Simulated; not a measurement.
Records of electronic-structure calculations.

## Structural relaxation of Al-Ir Mackay icosahedron of 55 atoms (core-shell)

The cell holds 55 atoms: 15 Ir and 40 Al. Its edges and angles: a = 19.744 Å, b = 19.744 Å, c = 19.744 Å, α = 90.0°, β = 90.0°, γ = 90.0°. It derives from Al and Ir. Mackay icosahedron of 55 atoms at a = 4.05 A, 10 A of vacuum, the 15 innermost atoms Ir; every coordinate displaced by a Gaussian of 0.05 A; then relaxed. Vacuum lies along a, b and c.

| Item | Value |
| --- | --- |
| method | Kohn-Sham DFT, PBE, PAW (set soft_2), plane waves |
| program | unnamed code |
| settings of one run | cutoff 420 eV, 1×1×1 k-mesh, Fermi-Dirac occupations, smearing width 0.1 eV |
| cost | 2 runs, 20 min in all on 4 threads of Arm Neoverse V2, shared host (the runs of this entry) |
| notes | The program’s warnings: xc potential rough in thin density. The main run has no spin polarisation, so any moments at edges, vacancies or dangling bonds can’t form in it. The electron count is odd and the run has no spin polarisation, so levels at the top are partly filled by construction. The levels lack spin–orbit coupling, which is large for the heavy elements here. |
| energy change in the relaxation | -280.5 meV/atom |
| r.m.s. displacement | 0.593 Å |
| largest displacement | 2.54 Å |
| free energy per atom | -3645.5986 eV/atom |
| r.m.s. force component | 0.00733 eV/Å |
| wall time of the 2 DFT runs | 20 min |

Relaxation lowers the energy by 280 meV/atom and moves atoms by 0.59 Å r.m.s. From the first step to the last the energy fell by 15.427 eV, and the largest move was 2.54 Å (Al31).

[Hosts, paths, dates, database ids (printed as entryN), source tags and the programs' standing remarks are cut or masked in the printed files.]
